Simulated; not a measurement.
# Simulated STM of Au(100)-(2x1)-Li, hollow site, part 2 of 3

Wanted: filled- and empty-state images of Au(100)-(2x1)-Li, hollow site.

Plane-wave DFT, PBE, built-in PAW (the session's first sound run).

So far, work function, upper face (eV): step 2 (relaxation) 2.59.

**3. Images and spectra**

This step: plane-wave DFT, PBE, built-in PAW; Tersoff-Hamann images.

In the Tersoff-Hamann model the current follows the density of the states between the Fermi level and the bias, at the tip's place. That density is a faint tail, so the mesh is dense, empty bands are added and converged tightly, and narrow windows give the spectrum.

Input file input.yaml:

```yaml
crystal:
  lattice:
    - [5.7699913345, 0.0, 0.0]
    - [0.0, 2.8849956672, 0.0]
    - [0.0, 0.0, 24.8769245857]
  atoms:
    - { symbol: Au, position: [0.25, 0.5, 0.3416821067] }
    - { symbol: Au, position: [0.75, 0.5, 0.3416821067] }
    - { symbol: Au, position: [0.0, 0.0, 0.4236858123] }
    - { symbol: Au, position: [0.5, 0.0, 0.4236858123] }
    - { symbol: Au, position: [0.25, 0.5, 0.5099699562] }
    - { symbol: Au, position: [0.75, 0.5, 0.5097407658] }
    - { symbol: Au, position: [-0.0060243054, 0.0, 0.5987076925] }
    - { symbol: Au, position: [0.5060243054, 0.0, 0.5987076925] }
    - { symbol: Li, position: [0.25, 0.5, 0.6614979724] }
kpoints:
  mp_grid: { grid: [10, 20, 1] }
hamiltonian:
  xc: pbe
scf:
  occupations: { method: fermi_dirac, width: 0.05 }
  convergence: { dr2_threshold: 1.0e-09 }
  n_extra_bands: 20
efield:
  axis: 3
  dipole_correction: true
  ramp_position: 0.97
  ramp_width: 0.06
output:
  band_densities:
    - { e_range: [-0.2, 0] }
    - { e_range: [-0.7, 0] }
    - { e_range: [-1.5, 0] }
    - { e_range: [0, 0.2] }
    - { e_range: [0, 0.7] }
    - { e_range: [0, 1.5] }
    - { e_range: [-2.0, -1.8] }
    - { e_range: [-1.8, -1.6] }
    - { e_range: [-1.6, -1.4] }
    - { e_range: [-1.4, -1.2] }
    - { e_range: [-1.2, -1.0] }
    - { e_range: [-1.0, -0.8] }
    - { e_range: [-0.8, -0.6] }
    - { e_range: [-0.6, -0.4] }
    - { e_range: [-0.4, -0.2] }
    - { e_range: [0.2, 0.4] }
    - { e_range: [0.4, 0.6] }
    - { e_range: [0.6, 0.8] }
    - { e_range: [0.8, 1.0] }
    - { e_range: [1.0, 1.2] }
    - { e_range: [1.2, 1.4] }
    - { e_range: [1.4, 1.6] }
    - { e_range: [1.6, 1.8] }
    - { e_range: [1.8, 2.0] }
  band_residual_tolerance: 0.0001
  dos: { projected: true, e_range: [-5, 4] }
  write_potential: true
  write_density: true
  volumetric_format: npy
```

Run with:

```sh
dft run input.yaml --threads 4 --pin off --max-ram 6144MiB --backend cpu --events-out ev --progress --plain --runs-dir out
```

Numbers of over 12 decimals in the logs are rounded to 6 here.

The log of the run:

```text
[...]
Crystal: 9 atoms, lattice volume = 414.111 Å³
Basis set: ecut = 420 eV, 8093 PW (Γ)
Bands: 98, of which v1, the nominal top of the filled ones, is band 78 counted from 1 (77 counted from 0)
Symmetry: 4 space group operations
[...]
k-points: 66 of 200
[...]
SCF iter   1: F=—  HF=-105398.537132 eV  |F-HF|=—  |Δ(HF+E_count)|=         —  Δρ=3.20e-3  dr2=6.33e-1  ethr=1.77e-3  p=0.226 e·Å  D=9.88e-2 V/Å  ΔV_dip=-2.46 eV  dr2_dipole=1.12e-2  V_vac-E_F(+/−)=2.29/4.75 eV  ⟨swp⟩=7.5  Hψ=27551  notcnv=0  defer=415
[...]
SCF iter  11: F=-105398.493377 eV  HF=-105398.493377 eV  |F-HF|=2.62e-10  |Δ(HF+E_count)|=  5.82e-10  Δρ=1.09e-7  dr2=4.65e-11  ethr=1.00e-12  p=0.228 e·Å  D=9.96e-2 V/Å  ΔV_dip=-2.48 eV  dr2_dipole=7.73e-13  V_vac-E_F(+/−)=2.61/5.08 eV  ⟨swp⟩=3.7  Hψ=14718  notcnv=0
SCF 1 converged in 11 iterations: F = -105398.493377 eV  dr2 = 4.65e-11
[...]
WARN: The output density's exchange-correlation potential varies sharply where the density is thin. Do not read a vacuum level from v_tot or v_xc, or from such a field of the output density. On a cell that repeats whose density bears no net charge and no dipole along the vacuum's axis use v_es (v_loc + v_h of the components); under efield.dipole_correction with no amplitude use v_es + v_field, which holds any externa [...]
SCF converged after 11 iterations
Free energy (F): -105398.493377 eV
[...]
Internal energy: -105398.471582 eV  (E = F + TS)
E sigma→0 (E₀):  -105398.482480 eV
Entropy (-TS):   -0.021795 eV (-2.422 meV/atom)
Fermi energy:    4.366493 eV
Dipole field:    D = 0.099631 V/Å  (p = 0.228007 e·Å, saw-weighted, corrected)
Work function:   Φ+ = 2.6063 eV   Φ− = 5.0848 eV
[...]
--- Band table (eV; the first three rows and the last of 66) ---
  k-point 0: bands = [... 74 lower, 2.5460, 2.5506, 3.0686, 4.1284, 4.1542, 4.3580, 4.5817, 4.9512, ... 16 higher]
  k-point 1: bands = [... 74 lower, 2.4853, 2.5730, 3.2171, 4.2310, 4.2972, 4.3984, 4.6784, 5.0711, ... 16 higher]
  k-point 2: bands = [... 74 lower, 2.4137, 2.5983, 3.5427, 4.4223, 4.5099, 4.6618, 4.9662, 5.3604, ... 16 higher]
  k-point 65: bands = [... 74 lower, 5.0562, 5.1202, 5.1806, 5.7038, 6.0229, 6.1898, 6.2195, 7.0866, ... 16 higher]
--- Band densities, each state counted as filled ---
  window                                       electrons  max residual (eV)  cut levels
  e_range: [-0.2, 0]                            0.440000             1.9e-6           0
  e_range: [-0.7, 0]                            1.800000             1.9e-6           0
  e_range: [-1.5, 0]                            4.030000             1.9e-6           0
  e_range: [0, 0.2]                             0.660000             4.1e-5           0
  e_range: [0, 0.7]                             1.980000             4.7e-5           0
  e_range: [0, 1.5]                             4.420000             4.9e-5           0
  e_range: [-2, -1.8]                           3.680000             1.9e-6           0
  e_range: [-1.8, -1.6]                         1.470000             1.8e-6           0
  e_range: [-1.6, -1.4]                         0.910000             1.9e-6           0
  e_range: [-1.4, -1.2]                         0.620000             1.8e-6           0
  e_range: [-1.2, -1]                           0.470000             1.7e-6           0
  e_range: [-1, -0.8]                           0.540000             1.8e-6           0
  e_range: [-0.8, -0.6]                         0.600000             1.7e-6           0
  e_range: [-0.6, -0.4]                         0.420000             1.8e-6           0
  e_range: [-0.4, -0.2]                         0.580000             1.8e-6           0
  e_range: [0.2, 0.4]                           0.520000             4.7e-5           0
  e_range: [0.4, 0.6]                           0.520000             4.7e-5           0
  e_range: [0.6, 0.8]                           0.550000             3.7e-5           0
  e_range: [0.8, 1]                             0.630000             4.4e-5           0
  e_range: [1, 1.2]                             0.650000             4.9e-5           0
  e_range: [1.2, 1.4]                           0.650000             4.7e-5           0
  e_range: [1.4, 1.6]                           0.640000             4.1e-5           0
  e_range: [1.6, 1.8]                           0.790000             4.8e-5           0
  e_range: [1.8, 2]                             0.680000             4.5e-5           0
```

Run time: 69 s. Hardware: 4 threads of Intel Xeon Platinum 8488C (Sapphire Rapids), shared host; peak memory 2.9 GiB; 4.5 min of CPU time.

In the SCF lines HF is the Harris–Foulkes energy and dr2 the Hartree energy of the density residual, in eV; the loop may stop once dr2 is under the threshold and the program's other checks hold. Hψ counts applications of the Hamiltonian.

This step gave:

```yaml
energy_at_zero_smearing: -105398.4825 eV
work_function_upper_face: 2.606 eV
work_function_lower_face: 5.085 eV
dipole_along_the_normal: 0.2280 e·Å
decay_constant_at_minus_0p2_v: 0.8465 Å⁻¹
decay_constant_at_minus_0p7_v: 0.8755 Å⁻¹
decay_constant_at_minus_1p5_v: 0.8955 Å⁻¹
decay_constant_at_plus_0p2_v: 0.8692 Å⁻¹
decay_constant_at_plus_0p7_v: 0.8202 Å⁻¹
decay_constant_at_plus_1p5_v: 0.6258 Å⁻¹
step_between_the_vacuum_levels: -2.479 eV
```

Tip height over the top atom over a1 and a2. Constant current at the density 1.951e-05 e/Å^3, sample bias +0.2 V.

Ten even steps from '0' (3.06 Å) to '9' (3.74 Å):
```
67899999876531000135
67899999876531000135
67899999876431000134
67899999876431000134
67899999876431000134
67899999876431000134
67899999876431000134
67899999876431000134
67899999876431000134
67899999876431000134
67899999876431000134
67899999876431000134
67899999876431000134
67899999876431000134
67899999876431000134
67899999876431000134
67899999876431000134
67899999876531000135
67899999876531000135
67899999876531000135
```
Columns: a1 from 0 to 0.95; rows upwards: a2 from 0 to 0.95.

Tip height over the top atom over a1 and a2. Constant current at the density 1.072e-04 e/Å^3, sample bias +0.7 V.

Ten even steps from '_' (3.01 Å) to '@' (3.76 Å):
```
**##%%@@@@@@@@@@%%##**++--..______..--++
**##%%@@@@@@@@@@%%##**++--..______..--++
**##%%@@@@@@@@@@%%##**++--..______..--++
**##%%@@@@@@@@@@%%##**==--..______..--==
**##%%@@@@@@@@@@%%##**==--..______..--==
**##%%@@@@@@@@@@%%##**==--..______..--==
**##%%@@@@@@@@@@%%##**==--..______..--==
**##%%@@@@@@@@@@%%##**==--..______..--==
**##%%@@@@@@@@@@%%##**==--..______..--==
**##%%@@@@@@@@@@%%##**==--..______..--==
**##%%@@@@@@@@@@%%##**==--..______..--==
**##%%@@@@@@@@@@%%##**==--..______..--==
**##%%@@@@@@@@@@%%##**==--..______..--==
**##%%@@@@@@@@@@%%##**==--..______..--==
**##%%@@@@@@@@@@%%##**==--..______..--==
**##%%@@@@@@@@@@%%##**==--..______..--==
**##%%@@@@@@@@@@%%##**++--..______..--++
**##%%@@@@@@@@@@%%##**++--..______..--++
**##%%@@@@@@@@@@%%##**++--..______..--++
**##%%@@@@@@@@@@%%##**++--..______..--++
```
Columns: a1 from 0 to 0.95; rows upwards: a2 from 0 to 0.95.

Tip height over the top atom over a1 and a2. Constant current at the density 1.994e-05 e/Å^3, sample bias -0.2 V.

Ten even steps from '_' (3.19 Å) to '@' (3.69 Å):
```
++##%%@@@@@@@@@@%%##++==::..______..::==
++##%%@@@@@@@@@@%%##++==::..______..::==
++##%%@@@@@@@@@@%%##++==::..______..::==
++##%%@@@@@@@@@@%%##++==::..______..::==
++##%%@@@@@@@@@@%%##++==::..______..::==
++##%%@@@@@@@@@@%%##++==::..______..::==
++##%%@@@@@@@@@@%%##++==::..______..::==
++##%%@@@@@@@@@@%%##++==::..______..::==
++##%%@@@@@@@@@@%%##++==::..______..::==
++##%%@@@@@@@@@@%%##++==::..______..::==
++##%%@@@@@@@@@@%%##++==::..______..::==
++##%%@@@@@@@@@@%%##++==::..______..::==
++##%%@@@@@@@@@@%%##++==::..______..::==
++##%%@@@@@@@@@@%%##++==::..______..::==
++##%%@@@@@@@@@@%%##++==::..______..::==
++##%%@@@@@@@@@@%%##++==::..______..::==
++##%%@@@@@@@@@@%%##++==::..______..::==
++##%%@@@@@@@@@@%%##++==::..______..::==
++##%%@@@@@@@@@@%%##++==::..______..::==
++##%%@@@@@@@@@@%%##++==::..______..::==
```
Columns: a1 from 0 to 0.95; rows upwards: a2 from 0 to 0.95.

Tip height over the top atom over a1 and a2. Constant current at the density 8.077e-05 e/Å^3, sample bias -1.5 V.

Ten even steps from '0' (3.21 Å) to '9' (3.68 Å):
```
67899999876431000134
67899999876431000134
67899999876421000124
67899999876421000124
57899999875421000124
57899999875421000124
57899999875421000124
57899999875421000124
57899999875421000124
57899999875421000124
57899999875421000124
57899999875421000124
57899999875421000124
57899999875421000124
57899999875421000124
67899999876421000124
67899999876421000124
67899999876431000134
67899999876431000134
67899999876431000134
```
Columns: a1 from 0 to 0.95; rows upwards: a2 from 0 to 0.95.

Density over a1 and a2. Constant height 3.5 Å over the top atom, sample bias -1.5 V.

Ten even steps from '_' (0.51 × 1e-4 e/Å³) to '@' (1.14 × 1e-4 e/Å³):
```
==**##%%@@@@@@%%##**==--..__________..--
==**##%%@@@@@@%%##**==--..__________..--
==**##%%@@@@@@%%##**==--..__________..--
==**##%%@@@@@@%%##**==--..__________..--
==**##%%@@@@@@%%##**==--..__________..--
==**##%%@@@@@@%%##**==--..__________..--
==++##%%@@@@@@%%##++==--..__________..--
==++##%%@@@@@@%%##++==::..__________..::
==++##%%@@@@@@%%##++==::..__________..::
==++##%%@@@@@@%%##++==::..__________..::
==++##%%@@@@@@%%##++==::..__________..::
==++##%%@@@@@@%%##++==::..__________..::
==++##%%@@@@@@%%##++==--..__________..--
==**##%%@@@@@@%%##**==--..__________..--
==**##%%@@@@@@%%##**==--..__________..--
==**##%%@@@@@@%%##**==--..__________..--
==**##%%@@@@@@%%##**==--..__________..--
==**##%%@@@@@@%%##**==--..__________..--
==**##%%@@@@@@%%##**==--..__________..--
==**##%%@@@@@@%%##**==--..__________..--
```
Columns: a1 from 0 to 0.95; rows upwards: a2 from 0 to 0.95.

Table of local density of states 4 A over the top atom by energy, zero at the Fermi level; values in e/(Å³ eV):

```
energy (eV)  mean over the cell  over Li (atom 9)  over Au (atom 7)
      -1.90              4.4e-6            5.5e-6            4.4e-6
      -1.70              2.7e-6            3.3e-6            2.7e-6
      -1.50              3.3e-6            4.4e-6            3.3e-6
      -1.30              5.9e-6            7.5e-6            5.9e-6
      -1.10              1.6e-5            2.0e-5            1.6e-5
      -0.90              1.9e-5            2.5e-5            1.9e-5
      -0.70              2.3e-5            2.9e-5            2.3e-5
      -0.50              2.9e-5            3.8e-5            2.9e-5
      -0.30              3.0e-5            4.1e-5            3.0e-5
      -0.10              4.3e-5            5.7e-5            4.3e-5
       0.10              4.1e-5            5.9e-5            4.1e-5
       0.30              7.0e-5            9.7e-5            7.0e-5
       0.50              1.2e-4            1.8e-4            1.2e-4
       0.70              1.8e-4            2.5e-4            1.8e-4
       0.90              5.0e-4            7.3e-4            5.0e-4
       1.10              5.4e-4            7.4e-4            5.4e-4
       1.30              8.9e-4           0.00130            8.8e-4
       1.50             0.00110           0.00152           0.00109
       1.70             0.00186           0.00271           0.00184
       1.90             0.00321           0.00446           0.00318
```

States from 0 to 1.5 eV. Planar mean of the window's density against height over the top atom:

```
height over the top atom (Å)  planar mean of the window's density (e/Å³)
                        1.50                                     0.00977
                        1.75                                     0.00775
                        2.00                                     0.00604
                        2.25                                     0.00464
                        2.50                                     0.00354
                        2.75                                     0.00267
                        3.00                                     0.00200
                        3.25                                     0.00149
                        3.50                                     0.00110
                        3.75                                      8.1e-4
                        4.00                                      5.9e-4
                        4.25                                      4.3e-4
                        4.50                                      3.1e-4
                        4.75                                      2.3e-4
                        5.00                                      1.6e-4
                        5.25                                      1.2e-4
                        5.50                                      8.4e-5
                        5.75                                      6.0e-5
                        6.00                                      4.3e-5
                        6.25                                      3.0e-5
                        6.50                                      2.2e-5
                        6.75                                      1.5e-5
```

Projected DOS per atom over height of the atomic layer and energy from the Fermi level. Layers: Au2 Au2 Au2 Au2 Li from below.

Ten even steps from '0' (0.03 states/eV) to '9' (3.61 states/eV), each cell a mean:
```
00000
00000
00000
00000
00000
00000
00000
00000
00000
00000
00000
00000
10000
21110
77520
86650
84770
84580
63480
87690
45660
45570
```
Columns: height of the atomic layer (Å) from 8.5 to 16.5 (not evenly spaced); rows upwards: energy from the Fermi level (eV) from -4.97 to 3.92.

Band density in the ca plane at fractional y = 0.500, with atoms of Au and Li within 0.2 Å of it.

Ten steps, logarithmic in the rise over the least value, from '0' (0.00 × 1e-2 Å⁻³) to '9' (1.70 × 1e-2 Å⁻³), each cell a mean:
```
56654444554445555555665544332110000000000000
67875344444457776555555543322110000000000000
67887334444578986555555443221100000000000000
77998433444579997555554433221100000000000000
67887334444578986555555443221110000000000000
67775344444457776555555543322110000000000000
56654444554445555555665544332110000000000000
55554445554445555555665554432211000000000000
56665444554456666555565554433211000000000000
67886444444468886655555444433221000000000000
77998434444579997655554455333221000000000000
77998434444579997655554455333221000000000000
67886444444468886655555444433221000000000000
56665444554456666555565554433211000000000000
55554445554445555555665554432211000000000000
```
Columns run along c (16.0 Å, from fractional 0.31 to 0.95 of the cell), rows up along a (5.8 Å). Atoms in or near the plane, at fractional coordinates: Au at (0.34, 0.25), Au at (0.34, 0.75), Au at (0.51, 0.25), Au at (0.51, 0.75), Li at (0.66, 0.25).

Band density in the ca plane at fractional y = 0.500, with atoms of Au and Li within 0.2 Å of it.

Ten steps, logarithmic in the rise over the least value, from '0' (0.000 Å⁻³) to '9' (0.072 Å⁻³), each cell a mean:
```
56654444444445555445555544322110000000000000
66775433444457776545555443321100000000000000
77887433344578987544444433211100000000000000
77998533344689997544444332211000000000000000
77887433344578987544444433221100000000000000
66775434444456776545555443321100000000000000
56654444444445555445555544322110000000000000
55554444444444554445555554332110000000000000
56665434444456665445555554432210000000000000
67876433444578886544555444332211000000000000
77997533344689997544444354232211000000000000
77997533344689997544444354232211000000000000
67876433444578886544555444332211000000000000
56665434444456665445555554432210000000000000
55554444444444554445555554332110000000000000
```
Columns run along c (16.0 Å, from fractional 0.31 to 0.95 of the cell), rows up along a (5.8 Å). Atoms in or near the plane, at fractional coordinates: Au at (0.34, 0.25), Au at (0.34, 0.75), Au at (0.51, 0.25), Au at (0.51, 0.75), Li at (0.66, 0.25).

Band density in the ca plane at fractional y = 0.500, with atoms of Au and Li within 0.2 Å of it.

Values in Å⁻³, 8 rows by 16 columns, each cell a mean:
```
0.04 0.04 0.01 0.01 0.02 0.03 0.01 0.02 0.01 0.01 0.00 0.00 0.00 0.00 0.00 0.00
0.08 0.10 0.01 0.01 0.05 0.10 0.02 0.01 0.01 0.00 0.00 0.00 0.00 0.00 0.00 0.00
0.08 0.09 0.01 0.01 0.04 0.08 0.02 0.01 0.01 0.00 0.00 0.00 0.00 0.00 0.00 0.00
0.03 0.02 0.01 0.01 0.01 0.02 0.01 0.02 0.02 0.01 0.00 0.00 0.00 0.00 0.00 0.00
0.04 0.04 0.01 0.01 0.02 0.03 0.01 0.02 0.02 0.01 0.00 0.00 0.00 0.00 0.00 0.00
0.08 0.10 0.01 0.01 0.06 0.12 0.02 0.01 0.01 0.01 0.00 0.00 0.00 0.00 0.00 0.00
0.07 0.08 0.01 0.01 0.05 0.09 0.02 0.01 0.01 0.01 0.00 0.00 0.00 0.00 0.00 0.00
0.03 0.02 0.01 0.01 0.01 0.02 0.01 0.02 0.02 0.01 0.00 0.00 0.00 0.00 0.00 0.00
```
Columns run along c (16.0 Å, from fractional 0.31 to 0.95 of the cell), rows up along a (5.8 Å). Atoms in or near the plane, at fractional coordinates: Au at (0.34, 0.25), Au at (0.34, 0.75), Au at (0.51, 0.25), Au at (0.51, 0.75), Li at (0.66, 0.25).

By hand: a state at energy E under a flat barrier decays with κ = 0.512 √(barrier in eV) Å⁻¹. For the window at +0.2 V the mean barrier is 2.61 − (+0.10) = 2.51 eV, so κ = 0.81 Å⁻¹ for states at the zone centre; the fit gives 0.87 Å⁻¹. It is larger, as for states with momentum along the surface, which decay faster.

Over the biases and setpoints the corrugation runs from 0.47 to 1.1 Å.

(Part 2 of 3 ends here.)

[Logs are printed without paths, hosts, clocks, repeated set-up lines and the standing remarks that a program may print on its own settings, such as how far it seeks lower states.]

[Hosts, paths, dates, database ids (printed as entryN), source tags and the programs' standing remarks are cut or masked in the printed files.]
